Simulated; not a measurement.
# SiSe2 monolayer (2H) under uniaxial strain along a, the zigzag direction, with the width clamped, part 2 of 2

Wanted: the shifts of the zone-centre modes of SiSe2 monolayer (2H) with strain.

DFT PBE, scalar-relativistic, plane waves, PAW; PAW set soft_1.

So far, highest optical mode at the zone centre (no LO-TO term) (cm⁻¹): step 5 (zone-centre response at rest) 356; step 7 (strain 5 %) 352.

## Step 8: Relaxation of a member: uniaxial strain of -3 % along a, the zigzag direction, with the width clamped

The cell takes a uniaxial strain of -3 % along a, the zigzag direction, with the width clamped. The cell is held, and the atoms relax in it.

The input, input.yaml:

```yaml
crystal:
  lattice:
    - [3.3328362916, 0.0, 0.0]
    - [-1.6664181458, 2.9755885516, 0.0]
    - [0.0, 0.0, 30.46]
  atoms:
    - { symbol: Si, position: [0.3338774088, 0.6677548175, 0.3282994091] }
    - { symbol: Se, position: [0.666394629, 0.3327892579, 0.3807726823] }
    - { symbol: Se, position: [0.666394629, 0.3327892579, 0.2758261359] }
  periodic: [true, true, false]
kpoints:
  mp_grid: { grid: [15, 15, 1] }
hamiltonian:
  xc: pbe
  pseudopotentials: { kind: paw, paw: { folder: soft_1 } }
scf:
  occupations: { method: methfessel_paxton, width: 0.2 }
output:
  forces: true
  stress: true
  eigenvalues: true
relax:
  adjacent_minimum: "off"
  f_tol: 0.001
  max_steps: 60
```

Launch:

```
dft run input.yaml --threads 4 --pin off --max-ram 16384MiB --backend cpu --events-out ev --progress --plain --runs-dir out
```

The job ended after 48 s (4 threads of Arm Neoverse V1, shared host; peak memory 0.8 GiB; 3.1 min of CPU time).

No atom moved by 0.005 Å in the relaxation.

This step gave:

```yaml
area_per_atom: 3.306 Å²
```

The largest force component left is 0.087 meV/Å.

## Step 9: Zone-centre modes of the member: uniaxial strain of -3 % along a, the zigzag direction, with the width clamped

The zone-centre modes follow for uniaxial strain of -3 % along a, the zigzag direction, with the width clamped.

input.yaml, the sections that differ from step 8:

```yaml
crystal:
  lattice:
    - [3.3328362916, 0.0, 0.0]
    - [-1.6664181458, 2.9755885516, 0.0]
    - [0.0, 0.0, 30.46]
  atoms:
    - { symbol: Si, position: [0.3343004994, 0.6686009986, 0.3282994091] }
    - { symbol: Se, position: [0.6661830837, 0.3323661673, 0.3808886969] }
    - { symbol: Se, position: [0.6661830837, 0.3323661673, 0.2757101213] }
  periodic: [true, true, false]
output:
  eigenvalues: true
phonons:
  method: dfpt
# kpoints, hamiltonian, scf: as in step 8
# relax: removed
```

It took 2 min on 4 threads; peak memory 1.7 GiB.

Numbers from this step:

```
sum-rule residual before enforcement                    : 9.08e-6 eV/Å²
highest optical mode at the zone centre (no LO-TO term) : 346.8 cm⁻¹
lowest optical zone-centre mode                         : -96.47 cm⁻¹
```

Patterns of degenerate modes are one choice out of their space. The modes at Γ (shares of kinetic energy by element, %) (negative means imaginary):

| mode | frequency (cm⁻¹) | symmetry | Si % | Se % |
| --- | --- | --- | --- | --- |
| 1 | -96.5 | B1 | 0 | 100 |
| 2 | -92.2 | A2 | 0 | 100 |
| 3 | 0.0 | acoustic | 15 | 85 |
| 4 | 0.0 | acoustic | 15 | 85 |
| 5 | 0.0 | acoustic | 15 | 85 |
| 6 | 202.4 | A1 | 37 | 63 |
| 7 | 210.5 | A1 | 48 | 52 |
| 8 | 218.0 | B2 | 85 | 15 |
| 9 | 346.8 | B1 | 85 | 15 |

The lowest optical mode is imaginary, 96.5i cm⁻¹, so the energy falls along it, and the highest lies at 346.8 cm⁻¹.

Between step 5 and this run (strain -3 %) the value for the highest optical mode at the zone centre (no LO-TO term) moves from 356 cm⁻¹ to 347 cm⁻¹ (-3 %).

## Step 10: The series together

The members are set side by side, also those not shown above.

Energies are extrapolated to zero smearing, and E0 is that at rest; imaginary frequencies occur in the series; the cell is clamped and the atoms are relaxed; all runs use 15×15×1 k points and Methfessel-Paxton smearing of 0.2 eV. State of the crystal along the series:

| strain (%) | E - E0 (meV/atom) |
| --- | --- |
| -3 | 8.647 |
| -2 | 3.839 |
| -1 | 0.9655 |
| 0 | 0 |
| 1 | 0.8662 |
| 2 | 3.446 |
| 3 | 7.636 |
| 4 | 13.36 |
| 5 | 20.52 |

Optical modes are counted from below at rest and tracked from member to member by their patterns, and modes that stay within 0.3 cm⁻¹ of each other stand once; labels, where given, are those at rest, then, where named, those of the strained cell; imaginary frequencies occur in the series; the cell is clamped and the atoms are relaxed; all runs use 15×15×1 k points and Methfessel-Paxton smearing of 0.2 eV. Optical modes along the series:

| strain (%) | optical mode 1 E'' to A2 single part (cm⁻¹) | optical mode 2 E'' single part (cm⁻¹) | optical mode 3 E' single part (cm⁻¹) | optical mode 4 E' to A1 single part (cm⁻¹) | optical mode 5 A1' to A1 (cm⁻¹) | optical mode 6 A2'' (cm⁻¹) |
| --- | --- | --- | --- | --- | --- | --- |
| -3 | -92.15 | -96.47 | 218 | 202.4 | 210.5 | 346.8 |
| -2 | -97.49 | -100.7 | 213.4 | 203.7 | 209.9 | 351.3 |
| -1 | -102.4 | -104 | 208.2 | 203.1 | 212.8 | 354.3 |
| 0 | -106.7 | -106.7 | 202.1 | 202.1 | 216 | 355.9 |
| 1 | -110.7 | -108.9 | 194.8 | 201.1 | 218.6 | 356.3 |
| 2 | -114.4 | -110.8 | 186.6 | 200.4 | 220.8 | 356 |
| 3 | -118 | -112.5 | 177.2 | 199.8 | 222.8 | 355.3 |
| 4 | -121.6 | -114.2 | 166.9 | 198.9 | 224.9 | 354.2 |
| 5 | -125 | -115.9 | 155.6 | 197.3 | 227.1 | 352.4 |

Value and slope at zero strain of a cubic (a lower polynomial where under five rows exist) through the rows within 2 % of rest. Slopes at rest:

| mode | frequency (cm⁻¹) | shift per percent of strain (cm⁻¹) |
| --- | --- | --- |
| optical mode 3 E' single part | 202.1 | -6.71 |
| optical mode 4 E' to A1 single part | 202.1 | -1.03 |
| optical mode 5 A1' to A1 | 215.9 | 2.96 |
| optical mode 6 A2'' | 355.9 | 0.92 |

## Step 11: Results

| Quantity | Value |
| --- | --- |
| members | 9 |
| highest optical mode at the zone centre (no LO-TO term), at rest | 355.9 cm⁻¹ |
| optical mode 3 E' single part, shift per percent | -6.71 cm⁻¹ |
| optical mode 4 E' to A1 single part, shift per percent | -1.03 cm⁻¹ |
| optical mode 5 A1' to A1, shift per percent | 2.96 cm⁻¹ |
| optical mode 6 A2'', shift per percent | 0.92 cm⁻¹ |

In words: The strain lowers the symmetry: the level at 202.1 cm⁻¹ splits, into 155.6 and 197.3 cm⁻¹ at +5 %. Within 2 % of rest optical mode 6 A2'' bends away from a straight line, so a single slope holds only near rest. The fastest shift in the table of slopes is -6.7 cm⁻¹ for each percent (optical mode 3 E' single part). The width is clamped, so the contraction across the strain that a free sheet shows is left out. A mode is imaginary at strain (%) -3, -2, -1, 0, 1, 2, 3, 4 and 5, where this structure is not a minimum. These are harmonic frequencies at zero temperature: anharmonic shifts, linewidths and thermal expansion are left out. With no gap, or one that is small against the smearing, the frequencies hang on the k mesh and the smearing, most of all near Kohn anomalies. A semilocal functional can close a gap that the real compound would have, so the metallic treatment may be an artefact of the level. The starting cell was built on a prototype and not taken from a measurement. Only the zone centre was solved, so an instability at another wavevector cannot show here.

[Logs are printed without paths, hosts, clocks, repeated set-up lines and the standing remarks that a program may print on its own settings, such as how far it seeks lower states.]

[Hosts, paths, dates, database ids (printed as entryN), source tags and the programs' standing remarks are cut or masked in the printed files.]
